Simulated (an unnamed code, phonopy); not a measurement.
# SiTe (hypothetical): pressure against volume, fitted and tested on a withheld row

System: SiTe (hypothetical), 1 Si and 1 Te in the cell, space group F-43m. From the study “SiTe (hypothetical, F-43m): a volume series of phonon spectra”.

Method: DFT PBEsol, scalar-relativistic, plane waves, PAW (unnamed code). Settings shared by all rows: cutoff 420 eV. Imaginary modes appear at V/V0 = 0.97, 0.985, 1, 1.015, 1.03 and 1.05, so too few stable volumes remain for a free-energy fit. In a metal soft modes also hang on the k-mesh and the smearing, which were not converged here.

Results; the value marked ? is withheld:

| volume (Å³/atom) | pressure (GPa) |
| --- | --- |
| 32.241 | 0.957 |
| 32.739 | 0.463 |
| 33.238 | 0.001 |
| 33.736 | -0.433 |
| 34.235 | -0.840 |
| 34.9 | ? |

Q: What pressure should the row at volume = 34.9 Å³/atom hold? Fit a suitable law to the other rows.

**Law.** The bulk modulus is B = −dP/d ln V, and it changes with volume, so the pressure is fitted as a parabola in u = ln(V/33.736). In symbols, P = c0 + c1 u + c2 u², with pressure in GPa.

**Fit.** Least squares on 5 rows gives c0 = -0.43317, c1 = -28.4209 and c2 = 49.4474.

| volume (Å³/atom) | u | computed | fit | computed − fit |
| --- | --- | --- | --- | --- |
| 32.241 | -0.045327 | 0.957 | 0.9566 | 0.0004 |
| 32.739 | -0.029998 | 0.463 | 0.4639 | -0.0009 |
| 33.238 | -0.014872 | 0.001 | 0.0004 | 0.0006 |
| 33.736 | 0 | -0.433 | -0.4332 | 0.0002 |
| 34.235 | 0.014683 | -0.840 | -0.8398 | -0.0002 |

At V = 33.736, where u = 0, the slope gives B = −dP/d ln V = 28.4 GPa. The fit crosses zero pressure at u = -0.0149, V = 33.24 Å³/atom.

**Prediction.** At volume = 34.9 Å³/atom, u = 0.033921, so the law predicts -1.3403 GPa. The computed value is -1.342 GPa, 0.0017 below the prediction (0.1 % of it). The row lies beyond the fitted rows, so this is an extrapolation. The miss is 3.2 times the rms residual of the fit, 0.0005.

Wall times in the study that this comes from, which may hold more runs than are used here (unnamed code, PBEsol, SiTe, 2 atoms, cutoff 420 eV), all on 4 threads of Arm Neoverse V2, shared host:

| run | k-mesh | q-mesh | runs | wall time |
| --- | --- | --- | --- | --- |
| SCF | 6×6×6 | – | 1 | 1.1 s |
| cell relaxation | 12×12×12 | – | 3 | 4.3 to 9.3 s each |
| DFPT phonons | 12×12×12 | 4×4×4 | 6 | 4.3 to 4.7 min each |
| SCF | 12×12×12 | – | 5 | 1.5 to 2 s each |

[Hosts, paths, dates, database ids (printed as entryN), source tags and the programs' standing remarks are cut or masked in the printed files.]

[A step with changed settings may run another functional than the one named; its input shows which.]
